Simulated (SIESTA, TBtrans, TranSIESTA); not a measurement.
# Green-function transport: 5 atomic layers of Si(001), Si-terminated, between Al(100) leads (relaxed at zero bias, lead layers held)

Which level of theory is enough for the transmission of 5 atomic layers of Si(001), Si-terminated, between Al(100) leads (relaxed at zero bias, lead layers held)? The current runs along the third cell vector; the first and last atoms are layers of the leads.

Program: SIESTA 5.4.2, TranSIESTA 5.4.2 and TBtrans 5.4.2. Level of theory: PBE, numerical atomic orbitals (DZP), PseudoDojo norm-conserving files converted to PSML; other levels are named step by step, in the first sound run; inputs show where later runs differ. Results are calculated unless marked as measured.

Report form: the programs' logs are mostly left out.

## (1) Starting point

The cell holds 31 atoms: 26 Al and 5 Si. Its edges and angles: a = 4.040 Å, b = 4.040 Å, c = 32.083 Å, α = 90.0°, β = 90.0°, γ = 90.0°. Regions: left electrode layer, 8 atoms (8 Al); scattering region, 15 atoms (10 Al and 5 Si); right electrode layer, 8 atoms (8 Al). The structure's axis is c.

## (2) Relaxation with the leads held

The cell was put together by a script, and a conductance hangs on how the channel binds, so the channel relaxes first, in a cell of fixed length. The input lists the atoms that are held; the electrode layers are among them, since they must match the electrode run.

File RELAX.fdf:

```
SystemLabel RELAX
NumberOfAtoms 31
NumberOfSpecies 2
%block ChemicalSpeciesLabel
  1 13 Al
  2 14 Si
%endblock ChemicalSpeciesLabel
LatticeConstant 1.0 Ang
%block LatticeVectors
  4.040000 0.000000 0.000000
  0.000000 4.040000 0.000000
  0.000000 0.000000 32.082907
%endblock LatticeVectors
AtomicCoordinatesFormat Ang
%block AtomicCoordinatesAndAtomicSpecies
  0.000000 0.000000 1.010000 1
  2.020000 2.020000 1.010000 1
  2.020000 0.000000 3.030000 1
  0.000000 2.020000 3.030000 1
  0.000000 0.000000 5.050000 1
  2.020000 2.020000 5.050000 1
  2.020000 0.000000 7.070000 1
  0.000000 2.020000 7.070000 1
  0.000000 0.000000 9.090000 1
  2.020000 2.020000 9.090000 1
  2.020000 0.000000 11.110000 1
  0.000000 2.020000 11.110000 1
  0.000000 0.000000 12.405994 2
  2.020000 0.000000 13.718724 2
  2.020000 2.020000 15.031454 2
  0.000000 2.020000 16.344183 2
  0.000000 0.000000 17.656913 2
  2.020000 0.000000 18.952907 1
  0.000000 2.020000 18.952907 1
  0.000000 0.000000 20.972907 1
  2.020000 2.020000 20.972907 1
  2.020000 0.000000 22.992907 1
  0.000000 2.020000 22.992907 1
  0.000000 0.000000 25.012907 1
  2.020000 2.020000 25.012907 1
  2.020000 0.000000 27.032907 1
  0.000000 2.020000 27.032907 1
  0.000000 0.000000 29.052907 1
  2.020000 2.020000 29.052907 1
  2.020000 0.000000 31.072907 1
  0.000000 2.020000 31.072907 1
%endblock AtomicCoordinatesAndAtomicSpecies
XC.Functional GGA
XC.Authors PBE
PAO.BasisSize DZP
PAO.EnergyShift 0.01 Ry
PAO.SplitNorm 0.15
Mesh.Cutoff 250 Ry
ElectronicTemperature 800 K
Spin non-polarized
MaxSCFIterations 100
SCF.MustConverge false
SCF.DM.Tolerance 0.0002
SCF.H.Tolerance 0.002 eV
SCF.Mixer.Method Pulay
SCF.Mixer.Weight 0.05
SCF.Mixer.History 10
WriteMullikenPop 1
%block kgrid.MonkhorstPack
  6 0 0 0.0
  0 6 0 0.0
  0 0 2 0.0
%endblock kgrid.MonkhorstPack
Diag.ParallelOverK true
MD.TypeOfRun Broyden
MD.Steps 40
MD.MaxForceTol 0.05 eV/Ang
MD.MaxDispl 0.15 Ang
Geometry.Must.Converge false
WriteForces true
WriteMDXmol true
%block Geometry.Constraints
  atom [1 -- 8]
  atom [24 -- 31]
%endblock Geometry.Constraints
```

Command:

```sh
$ OMP_NUM_THREADS=1 mpirun -n 4 siesta RELAX.fdf > relax.out
```

The job ended after 20 min (4 MPI ranks of Arm Neoverse V1, shared host; peak memory 1.6 GiB).

The steps of the relaxation:

```csv
step,energy less that of the first step (eV)
1,0.0000
2,-0.4523
3,-1.0098
4,-1.0583
5,-1.0740
6,-1.0912
7,-1.0988
8,-1.1150
9,-1.1159
```

The atoms that moved most (Å):

```csv
atom,dx,dy,dz,length
Al19,0.000,0.000,0.277,0.277
Al11,0.000,0.000,-0.252,0.252
Al20,0.000,0.000,0.199,0.199
Al9,0.000,0.000,-0.149,0.149
Al18,0.000,0.000,0.146,0.146
Si13,0.000,0.000,0.133,0.133
Al12,0.000,0.000,-0.124,0.124
Si17,0.000,0.000,-0.118,0.118
```

The relaxed structure:

```cif
data_structure
_symmetry_space_group_name_H-M 'P 1'
_symmetry_Int_Tables_number 1
_cell_length_a 4.0400
_cell_length_b 4.0400
_cell_length_c 32.0829
_cell_angle_alpha 90.000
_cell_angle_beta 90.000
_cell_angle_gamma 90.000
_cell_volume 523.64
loop_
_atom_site_label
_atom_site_type_symbol
_atom_site_fract_x
_atom_site_fract_y
_atom_site_fract_z
_atom_site_occupancy
Al1 Al 0.00000 0.00000 0.03148 1
Al2 Al 0.50000 0.50000 0.03148 1
Al3 Al 0.50000 0.00000 0.09444 1
Al4 Al 0.00000 0.50000 0.09444 1
Al5 Al 0.00000 0.00000 0.15740 1
Al6 Al 0.50000 0.50000 0.15740 1
Al7 Al 0.50000 0.00000 0.22037 1
Al8 Al 0.00000 0.50000 0.22037 1
Al9 Al 0.00000 0.00000 0.27867 1
Al10 Al 0.50000 0.50000 0.28163 1
Al11 Al 0.50000 0.00000 0.33843 1
Al12 Al 0.00000 0.50000 0.34242 1
Si13 Si 0.00000 0.00000 0.39083 1
Si14 Si 0.50000 0.00000 0.43037 1
Si15 Si 0.50000 0.50000 0.46860 1
Si16 Si 0.00000 0.50000 0.50692 1
Si17 Si 0.00000 0.00000 0.54666 1
Al18 Al 0.50000 0.00000 0.59529 1
Al19 Al 0.00000 0.50000 0.59939 1
Al20 Al 0.00000 0.00000 0.65993 1
Al21 Al 0.50000 0.50000 0.65670 1
Al22 Al 0.50000 0.00000 0.71933 1
Al23 Al 0.00000 0.50000 0.71885 1
Al24 Al 0.00000 0.00000 0.77963 1
Al25 Al 0.50000 0.50000 0.77963 1
Al26 Al 0.50000 0.00000 0.84260 1
Al27 Al 0.00000 0.50000 0.84260 1
Al28 Al 0.00000 0.00000 0.90556 1
Al29 Al 0.50000 0.50000 0.90556 1
Al30 Al 0.50000 0.00000 0.96852 1
Al31 Al 0.00000 0.50000 0.96852 1
```

Numbers from this step:

```yaml
free_energy: -2211.0654 eV
fermi_energy: -4.590 eV
orbitals: 403
largest_force_component_on_a_free_atom: 0.02721 eV/Å
geometry_steps: 10
```

The path lists 9 of the run's 10 geometries; the energy of the last one is missing from the table. From the first geometry to the last the energy changes by -1.12 eV.

## (3) Bulk run of the lead

This step: PBE, numerical atomic orbitals (DZP), PseudoDojo norm-conserving files converted to PSML; periodic bulk run (SIESTA 5.4.2).

System of this step: principal layer of the lead. The cell holds 8 atoms: 8 Al. Cell: a = 4.040 Å, b = 4.040 Å, c = 8.080 Å, α = 90.0°, β = 90.0°, γ = 90.0°. The structure's axis is c.

First the electrode alone: a periodic run of one principal layer, saved for the self-energies. Its Fermi level is the reference for all that follows.

File ELEC.fdf:

```
SystemLabel ELEC
NumberOfAtoms 8
NumberOfSpecies 2
%block ChemicalSpeciesLabel
  1 13 Al
  2 14 Si
%endblock ChemicalSpeciesLabel
LatticeConstant 1.0 Ang
%block LatticeVectors
  4.040000 0.000000 0.000000
  0.000000 4.040000 0.000000
  0.000000 0.000000 8.080000
%endblock LatticeVectors
AtomicCoordinatesFormat Ang
%block AtomicCoordinatesAndAtomicSpecies
  0.000000 0.000000 1.010000 1
  2.020000 2.020000 1.010000 1
  2.020000 0.000000 3.030000 1
  0.000000 2.020000 3.030000 1
  0.000000 0.000000 5.050000 1
  2.020000 2.020000 5.050000 1
  2.020000 0.000000 7.070000 1
  0.000000 2.020000 7.070000 1
%endblock AtomicCoordinatesAndAtomicSpecies
XC.Functional GGA
XC.Authors PBE
PAO.BasisSize DZP
PAO.EnergyShift 0.01 Ry
PAO.SplitNorm 0.15
Mesh.Cutoff 250 Ry
ElectronicTemperature 300 K
Spin non-polarized
MaxSCFIterations 200
SCF.MustConverge true
SCF.DM.Tolerance 0.0001
SCF.H.Tolerance 0.001 eV
SCF.Mixer.Method Pulay
SCF.Mixer.Weight 0.05
SCF.Mixer.History 10
WriteMullikenPop 1
%block kgrid.MonkhorstPack
  6 0 0 0.0
  0 6 0 0.0
  0 0 12 0.0
%endblock kgrid.MonkhorstPack
Diag.ParallelOverK true
TS.HS.Save true
TS.DE.Save true
```

Command:

```sh
$ OMP_NUM_THREADS=1 mpirun -n 4 siesta ELEC.fdf > dzp.lead.out
```

The job ended after 15 s (4 MPI ranks; peak memory 0.85 GiB).

This step gave:

* free energy: -503.9435 eV
* Fermi energy: -4.674 eV
* orbitals: 104
* largest coupling past the next principal layer: 0 eV

SIESTA lists orbital radii in bohr. The longest on the lead's atoms, 7.97 bohr, is 4.22 Å, so two such orbitals overlap up to 8.43 Å; the nearest atoms of layers two apart are 10.30 Å apart. The projectors of the pseudopotentials let the Hamiltonian reach a little farther than the overlap.

The open system couples each principal layer to its neighbours alone. The stored Hamiltonian has no element past the next layer.

## (4) Self-consistent junction, 0 V, case PBE, DZP

This step: PBE, numerical atomic orbitals (DZP), PseudoDojo norm-conserving files converted to PSML; open system by non-equilibrium Green functions (TranSIESTA 5.4.2).

System of this step: 5 atomic layers of Si(001), Si-terminated, between Al(100) leads as built, then relaxed. The cell holds 31 atoms: 26 Al and 5 Si. Cell: a = 4.040 Å, b = 4.040 Å, c = 32.083 Å, α = 90.0°, β = 90.0°, γ = 90.0°. Regions: left electrode layer, 8 atoms (8 Al); scattering region, 15 atoms (10 Al and 5 Si); right electrode layer, 8 atoms (8 Al). The structure's axis is c.

The scattering region is made self-consistent with the leads attached; the density comes from a contour in the complex plane, and the charge is free to flow in or out.

File DEV.fdf:

```
SystemLabel DEV
NumberOfAtoms 31
NumberOfSpecies 2
%block ChemicalSpeciesLabel
  1 13 Al
  2 14 Si
%endblock ChemicalSpeciesLabel
LatticeConstant 1.0 Ang
%block LatticeVectors
  4.040000 0.000000 0.000000
  0.000000 4.040000 0.000000
  0.000000 0.000000 32.082907
%endblock LatticeVectors
AtomicCoordinatesFormat Ang
%block AtomicCoordinatesAndAtomicSpecies
  0.000000 0.000000 1.010000 1
  2.020000 2.020000 1.010000 1
  2.020000 0.000000 3.030000 1
  0.000000 2.020000 3.030000 1
  0.000000 0.000000 5.050000 1
  2.020000 2.020000 5.050000 1
  2.020000 0.000000 7.070000 1
  0.000000 2.020000 7.070000 1
  -0.000000 0.000000 8.940694 1
  2.020000 2.020000 9.035507 1
  2.020000 0.000000 10.857742 1
  0.000000 2.020000 10.985938 1
  -0.000000 0.000000 12.538821 2
  2.020000 -0.000000 13.807502 2
  2.020000 2.020000 15.034100 2
  0.000000 2.020000 16.263364 2
  0.000000 -0.000000 17.538520 2
  2.020000 0.000000 19.098745 1
  0.000000 2.020000 19.230275 1
  0.000000 -0.000000 21.172354 1
  2.020000 2.020000 21.068756 1
  2.020000 0.000000 23.078258 1
  -0.000000 2.020000 23.062681 1
  0.000000 0.000000 25.012907 1
  2.020000 2.020000 25.012907 1
  2.020000 0.000000 27.032907 1
  0.000000 2.020000 27.032907 1
  0.000000 0.000000 29.052907 1
  2.020000 2.020000 29.052907 1
  2.020000 0.000000 31.072907 1
  0.000000 2.020000 31.072907 1
%endblock AtomicCoordinatesAndAtomicSpecies
XC.Functional GGA
XC.Authors PBE
PAO.BasisSize DZP
PAO.EnergyShift 0.01 Ry
PAO.SplitNorm 0.15
Mesh.Cutoff 250 Ry
ElectronicTemperature 300 K
Spin non-polarized
MaxSCFIterations 200
SCF.MustConverge true
SCF.DM.Tolerance 0.002
SCF.H.Tolerance 0.03 eV
TS.SCF.DM.Tolerance 0.0001
TS.SCF.H.Tolerance 2.205e-04 Ry
SCF.Mixer.Method Pulay
SCF.Mixer.Weight 0.05
SCF.Mixer.History 10
WriteMullikenPop 1
%block kgrid.MonkhorstPack
  6 0 0 0.0
  0 6 0 0.0
  0 0 2 0.0
%endblock kgrid.MonkhorstPack
%block TS.Elecs
  Left
  Right
%endblock TS.Elecs
%block TS.Elec.Left
  HS ELEC.TSHS
  DM-init bulk
  chemical-potential Left
  semi-inf-direction -A3
  electrode-position 1
  bulk true
  Eta 0.0001 eV
  Out-of-core true
  tbt.Out-of-core false
%endblock TS.Elec.Left
%block TS.Elec.Right
  HS ELEC.TSHS
  DM-init bulk
  chemical-potential Right
  semi-inf-direction +A3
  electrode-position end -1
  bulk true
  Eta 0.0001 eV
  Out-of-core true
  tbt.Out-of-core false
%endblock TS.Elec.Right
%block TS.ChemPots
  Left
  Right
%endblock TS.ChemPots
%block TS.ChemPot.Left
  mu V/2
  contour.eq
    begin
      C-Left
      T-Left
    end
%endblock TS.ChemPot.Left
%block TS.Contour.C-Left
  part circle
  from -30.0 eV + V/2 to -10 kT + V/2
  points 25
  method g-legendre
%endblock TS.Contour.C-Left
%block TS.Contour.T-Left
  part tail
  from prev to inf
  points 10
  method g-fermi
%endblock TS.Contour.T-Left
%block TS.ChemPot.Right
  mu -V/2
  contour.eq
    begin
      C-Right
      T-Right
    end
%endblock TS.ChemPot.Right
%block TS.Contour.C-Right
  part circle
  from -30.0 eV - V/2 to -10 kT - V/2
  points 25
  method g-legendre
%endblock TS.Contour.C-Right
%block TS.Contour.T-Right
  part tail
  from prev to inf
  points 10
  method g-fermi
%endblock TS.Contour.T-Right
TS.Elecs.Neglect.Principal true
TS.Contours.Eq.Pole 2.5 eV
%block TS.Contours.nEq
  neq
%endblock TS.Contours.nEq
%block TS.Contour.nEq.neq
  part line
  from -|V|/2 - 5 kT to |V|/2 + 5 kT
  delta 0.02 eV
  method mid-rule
%endblock TS.Contour.nEq.neq
Diag.ParallelOverK true
SaveElectrostaticPotential true
DM.UseSaveDM true
SolutionMethod transiesta
TS.Voltage 0 eV
TS.SCF.dQ.Converge false
TS.Contours.nEq.Eta 0.005 eV
```

Command:

```sh
$ OMP_NUM_THREADS=1 mpirun -n 4 siesta DEV.fdf > dzp.scf0.out
```

Elapsed: 14 min, on 4 MPI ranks; peak memory 1.6 GiB.

This step gave:

| Property | Result |
| --- | --- |
| orbitals | 403 |
| excess charge of the open region | -0.0138 e |

The open region is not held to a fixed charge; it ends 0.014 electron under neutrality, which is small.

## (5) T(E) at 0 V, case PBE, DZP

This step: PBE, numerical atomic orbitals (DZP), PseudoDojo norm-conserving files converted to PSML; open system by non-equilibrium Green functions (TBtrans 5.4.2).

With the Hamiltonian fixed, the transmission follows on an energy grid along the real axis; no further self-consistency is needed.

File TBT.fdf:

```
TS.Voltage 0 eV
%block TBT.k
  12 0 0 0.0
  0 12 0 0.0
  0 0 1 0.0
%endblock TBT.k
%block TBT.Contour.line
  from -1.02 eV to 1.02 eV
  delta 0.04 eV
  method mid-rule
%endblock TBT.Contour.line
TBT.T.Bulk true
TBT.DOS.Gf true
TBT.T.Eig 0
TBT.Elecs.Eta 0.0001 eV
%include DEV.fdf
```

Command:

```sh
$ OMP_NUM_THREADS=1 mpirun -n 4 tbtrans TBT.fdf > dzp.tbt0.out
```

The job ended after 2.2 min (4 MPI ranks; peak memory 0.25 GiB).

This step gave:

```
transmission at the Fermi level : 0.6982
open channels of the lead       : 3.173
conductance                     : 0.7055 G₀
conductance per area            : 3.35e14 S/m²
```

One spin. Table of transmission by energy, zero at the Fermi level:

```csv
energy (eV),transmission
-1.000,0.772
-0.920,0.772
-0.880,0.767
-0.800,0.684
-0.720,0.688
-0.640,0.651
-0.600,0.640
-0.520,0.603
-0.440,0.598
-0.360,0.631
-0.320,0.656
-0.240,0.701
-0.160,0.715
-0.120,0.709
-0.040,0.714
0.000,0.698
0.040,0.704
0.120,0.694
0.160,0.705
0.240,0.721
0.320,0.851
0.360,0.878
0.440,0.866
0.520,0.878
0.600,0.857
0.640,0.861
0.720,0.882
0.800,0.899
0.880,0.994
0.920,1.04
1.000,1.05
```

At the mean Fermi level; k in fractions of b1, b2. Transmission by k, the first 40 of 74 rows:

```csv
k1,k2,weight,t
-0.4167,0,0.01389,0.2089
-0.3333,0,0.01389,0.8715
-0.25,0,0.01389,1.137
-0.1667,0,0.01389,1.203
-0.08333,0,0.01389,1.748
0,0,0.006944,2.241
0.5,0,0.006944,0.02164
-0.4167,0.08333,0.01389,0.01261
-0.3333,0.08333,0.01389,0.7085
-0.25,0.08333,0.01389,0.2881
-0.1667,0.08333,0.01389,0.3609
-0.08333,0.08333,0.01389,1.293
0,0.08333,0.01389,1.767
0.08333,0.08333,0.01389,1.293
0.1667,0.08333,0.01389,0.3609
0.25,0.08333,0.01389,0.2881
0.3333,0.08333,0.01389,0.7085
0.4167,0.08333,0.01389,0.01261
0.5,0.08333,0.01389,0.002881
-0.4167,0.1667,0.01389,0.4537
-0.3333,0.1667,0.01389,0.7406
-0.25,0.1667,0.01389,0.778
-0.1667,0.1667,0.01389,0.6443
-0.08333,0.1667,0.01389,0.3582
0,0.1667,0.01389,1.199
0.08333,0.1667,0.01389,0.3582
0.1667,0.1667,0.01389,0.6443
0.25,0.1667,0.01389,0.778
0.3333,0.1667,0.01389,0.7406
0.4167,0.1667,0.01389,0.4537
0.5,0.1667,0.01389,0.2222
-0.4167,0.25,0.01389,0.6694
-0.3333,0.25,0.01389,0.8553
-0.25,0.25,0.01389,0.8508
-0.1667,0.25,0.01389,0.7976
-0.08333,0.25,0.01389,0.2441
0,0.25,0.01389,1.122
0.08333,0.25,0.01389,0.2441
0.1667,0.25,0.01389,0.7976
0.25,0.25,0.01389,0.8508
```

Mulliken DOS an atom, one spin over height of the atomic layer and energy from the Fermi level.

Ten even steps from '_' (0.095 states/eV) to '@' (0.303 states/eV), each cell a mean:
```
++**++++++++++**##**
++##****++++**##**++
==**++++--==++****++
--++++==--==++++==--
--++==--::--==++==--
==++++==::==**++==--
==**%%++::++##**++--
++%%@@##--##@@%%**==
--++++--..--++++==--
--====::..::======--
--====::__::======--
--==--..__..--====--
--==--..__..--==++==
--====..__..======--
--==--..__..======::
--==--..__..--==++--
--==--..__..--====::
--==--..__..--====--
==**##==__::======--
--====..__..==--==::
--====::__::======--
--====..__..======--
```
Columns: height of the atomic layer (Å) from 8.99 to 23.1 (not evenly spaced); rows upwards: energy from the Fermi level (eV) from -1 to 1.

One spin. Open channels of the lead against energy, zero at the Fermi level:

```csv
energy (eV),open channels of the lead
-1.000,3.09
-0.960,3.14
-0.880,3.14
-0.840,3.09
-0.800,3.09
-0.720,3.03
-0.680,3.03
-0.640,3.03
-0.560,3.01
-0.520,3.01
-0.440,3.01
-0.400,3.06
-0.360,3.12
-0.280,3.14
-0.240,3.20
-0.200,3.26
-0.120,3.26
-0.080,3.31
-0.040,3.31
0.000,3.17
0.040,3.23
0.080,3.23
0.120,3.17
0.200,3.13
0.240,3.13
0.280,3.19
0.360,3.35
0.400,3.35
0.440,3.30
0.520,3.55
0.560,3.55
0.640,3.60
0.680,3.60
0.720,3.66
0.800,3.60
0.840,3.49
0.880,3.55
0.960,3.60
1.000,3.66
```

One spin; device region. Density of states, device against energy, zero at the Fermi level; read off at these points:

```csv
energy (eV),"density of states, device (states/eV)"
-1.000,2.47
-0.920,2.47
-0.880,2.49
-0.800,2.39
-0.720,3.18
-0.640,2.59
-0.600,2.43
-0.520,2.37
-0.440,2.39
-0.360,2.39
-0.320,2.48
-0.240,2.50
-0.160,2.54
-0.120,2.62
-0.040,2.51
0.000,2.45
0.040,2.71
0.120,2.44
0.160,2.68
0.240,2.72
0.280,3.08
0.320,2.83
0.360,4.95
0.440,3.01
0.520,2.89
0.600,2.76
0.640,2.78
0.720,2.93
0.800,3.06
0.840,3.47
0.880,3.42
0.920,3.30
1.000,3.35
```

The conductance is 0.705 G0. By hand: With G0 = 2e²/h = 77.48 µS, G = 0.705 × 77.48 µS = 54.7 µS, a resistance of 18.3 kΩ a cell. Per area that is a resistance of 0.00299 Ω µm², or 2.33 fΩ m² once the contact resistance of the lead's 3.234 channels (thermal mean) is taken off.

## (6) The junction at zero bias, case functional LDA

This step: LDA, numerical atomic orbitals (DZP), PseudoDojo norm-conserving files converted to PSML; open system by non-equilibrium Green functions (TranSIESTA 5.4.2).

Changed here: functional LDA. The functional moves the levels of the channel against the Fermi level. The electrode was run again at this level first.

Edit DEV.fdf of step 4 so:

```diff
@@ -47,4 +47,4 @@
 %endblock AtomicCoordinatesAndAtomicSpecies
-XC.Functional GGA
-XC.Authors PBE
+XC.Functional LDA
+XC.Authors PW92
 PAO.BasisSize DZP
```

Command:

```sh
$ OMP_NUM_THREADS=1 mpirun -n 4 siesta DEV.fdf > lda.scf0.out
```

Wall time 8.8 min (4 MPI ranks); peak memory 1.6 GiB.

The open region is not held to a fixed charge; it ends 0.012 electron under neutrality, which is small.

## (7) Transmission at zero bias, case functional LDA

This step: LDA, numerical atomic orbitals (DZP), PseudoDojo norm-conserving files converted to PSML; open system by non-equilibrium Green functions (TBtrans 5.4.2).

TBT.fdf is that of step 5.

Command:

```sh
$ OMP_NUM_THREADS=1 mpirun -n 4 tbtrans TBT.fdf > lda.tbt0.out
```

Run time: 2.3 min. Hardware: 4 MPI ranks; peak memory 0.26 GiB.

One spin. Table of transmission by energy, zero at the Fermi level:

energy (eV), transmission and a bar from the least value:
```
   -1.000       0.80 ###########
   -0.960       0.79 ###########
   -0.880       0.79 ###########
   -0.840       0.78 ##########
   -0.800       0.73 #######
   -0.720       0.71 #####
   -0.680       0.71 #####
   -0.640       0.69 ####
   -0.560       0.66 ##
   -0.520       0.63 
   -0.440       0.65 #
   -0.400       0.65 ##
   -0.360       0.68 ###
   -0.280       0.72 ######
   -0.240       0.73 #######
   -0.200       0.74 #######
   -0.120       0.77 #########
   -0.080       0.77 #########
   -0.040       0.76 #########
    0.000       0.74 #######
    0.040       0.74 #######
    0.080       0.74 #######
    0.120       0.74 #######
    0.200       0.74 #######
    0.240       0.75 ########
    0.280       0.82 #############
    0.360       0.88 #################
    0.400       0.89 #################
    0.440       0.90 ##################
    0.520       0.92 ###################
    0.560       0.92 ###################
    0.640       0.89 #################
    0.680       0.89 ##################
    0.720       0.91 ###################
    0.800       0.95 ######################
    0.840       0.97 #######################
    0.880       1.02 ##########################
    0.960       1.06 #############################
    1.000       1.08 ##############################
```

The conductance is 0.746 G0, 5.7 % over that of the case PBE, DZP. Per area that is a resistance of 0.00283 Ω µm², or 2.19 fΩ m² once the contact resistance of the lead's 3.304 channels (thermal mean) is taken off.

## (8) The junction at zero bias, case energy shift 0.02 Ry

This step: PBE, numerical atomic orbitals (DZP), PseudoDojo norm-conserving files converted to PSML; open system by non-equilibrium Green functions (TranSIESTA 5.4.2).

Changed here: energy shift 0.02 Ry. The energy shift sets how far the orbitals reach: a smaller one gives longer tails, which matter for tunnelling. The electrode was run again at this level first.

Edit DEV.fdf of step 6 so:

```diff
@@ -47,6 +47,6 @@
 %endblock AtomicCoordinatesAndAtomicSpecies
-XC.Functional LDA
-XC.Authors PW92
+XC.Functional GGA
+XC.Authors PBE
 PAO.BasisSize DZP
-PAO.EnergyShift 0.01 Ry
+PAO.EnergyShift 0.02 Ry
 PAO.SplitNorm 0.15
```

Command:

```sh
$ OMP_NUM_THREADS=1 mpirun -n 4 siesta DEV.fdf > short.scf0.out
```

Run time: 8.3 min. Hardware: 4 MPI ranks; peak memory 1.3 GiB.

The open region is not held to a fixed charge; it ends 0.0049 electron under neutrality, which is small.

(Continued in part 2 of 2.)

[Logs are printed without paths, hosts, clocks, repeated set-up lines and the standing remarks that a program may print on its own settings, such as how far it seeks lower states.]

[Hosts, paths, dates, database ids (printed as entryN), source tags and the programs' standing remarks are cut or masked in the printed files.]
